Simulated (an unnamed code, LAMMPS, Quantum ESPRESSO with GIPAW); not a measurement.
# Reading the 27Al spectrum of a model aluminophosphate glass

The model is an aluminophosphate glass of 44 atoms, P8Al4Ca3O29, relaxed by DFT. Its 27Al parameters were calculated by GIPAW (PBE, shifts against aqueous Al3+), field gradients by PAW.

Simulated spectrum: 27Al fast MAS, 11.7 T (129.9 MHz), central transition to second order, lines broadened by 4 ppm; rigid lattice, with dipolar and J couplings and satellite transitions left out.

δ (ppm), intensity and a bar:
```
     82.6       0.00 
     75.6       0.00 
     68.7       0.00 
     61.7       0.01 
     54.8       0.09 ###
     47.8       0.22 ######
     40.9       0.26 ########
     34.0       0.30 #########
     27.0       0.37 ###########
     20.1       0.57 #################
     13.1       0.80 ########################
      6.2       0.86 ##########################
      1.0       0.96 #############################
     -0.8       0.94 ############################
     -7.7       1.00 ##############################
    -14.6       0.64 ###################
    -21.6       0.40 ############
    -28.5       0.25 #######
    -35.5       0.17 #####
    -42.4       0.16 #####
    -49.4       0.13 ####
    -56.3       0.13 ####
    -63.2       0.18 #####
    -65.0       0.19 ######
    -70.2       0.13 ####
    -77.1       0.09 ###
    -84.1       0.02 #
    -91.0       0.02 #
    -98.0       0.02 
   -104.9       0.02 
   -111.8       0.02 
   -118.8       0.01 
   -125.7       0.01 
   -132.7       0.01 
   -139.6       0.00 
   -146.6       0.00 
   -153.5       0.00 
   -159.9       0.00
```

Well-separated maxima, weaker and overlapping ones left out (ppm: height): 1.0: 0.96, -7.7: 1.00, -65.0: 0.19.

```csv
line,δ_iso (ppm),span on the shift scale (ppm),|C_Q| (MHz),η_Q
1,59.0,91.1,10.50,0.88
2,50.5,75.6,8.46,0.90
3,34.7,30.2,13.82,0.19
4,9.5,76.3,6.42,0.76
```

Which structural unit stands behind each line?

In the model: Al[4]: lines 1, 2, 3; Al[5]: line 4. The classes stand apart in shift or in quadrupolar coupling.

```csv
atom,surroundings,further,mean bond (Å),bridge angle (°),δ_iso (ppm)
Al11,Al[4],"next 1 Al, 3 P",1.748,137,59.0
Al9,Al[4],"next 1 Al, 3 P",1.765,141,50.5
Al10,Al[4],next 4 P,1.772,144,34.7
Al12,Al[5],next 5 P,1.893,140,9.5
```

Higher coordination shields Al: the mean shift drops by 39 ppm for each further neighbour, judged on single atoms in some classes. The shares of structural units belong to this one small cell, cooled at 100 K/ps, and are not those of a real glass; strain and the lack of motion tend to raise C_Q of tetrahedral and modifier sites. In tests on four oxide crystals this set-up gave field gradients 4 to 9 % above those of a second PAW code at oxygen, and 6 % below at Al in corundum. The response used a single k-point, (¼, ¼, ¼). In tests on three oxide cells of about 25 atoms that left errors of 1 to 3.5 ppm on Si and Al, under 1 ppm on B, Li and H and 5 to 12 ppm on O (r.m.s., against a shifted 2×2×2 mesh); other nuclei were not tested. Spans missed by up to 10 ppm on Si and Al and by tens of ppm on O, so none are given for anions. The reference line of 27Al has a scatter of 4.0 ppm.

Measured cost of this study's runs, whether or not they are used above (PBE, Ca3Al4P8O29, 44 atoms), on shared hosts:

| program | run | k-mesh | cutoff | hardware | wall time |
| --- | --- | --- | --- | --- | --- |
| unnamed code | SCF and fields at the nuclei | 2×2×2 | 420 eV | 8 threads of Intel Xeon at 2.60GHz (Ice Lake) | 11 s |

Each time is that of one step. Some steps read the files of earlier runs, which need not all be listed here.

[Logs are printed without paths, hosts, clocks, repeated set-up lines and the standing remarks that a program may print on its own settings, such as how far it seeks lower states.]

[Hosts, paths, dates, database ids (printed as entryN), source tags and the programs' standing remarks are cut or masked in the printed files.]

[Where a shifted k mesh is named, it is that of the shielding runs; field gradients and relaxations by the unnamed code can have run on the unshifted mesh.]

[This study's Quantum ESPRESSO runs used a patched development version (8.0dev).]
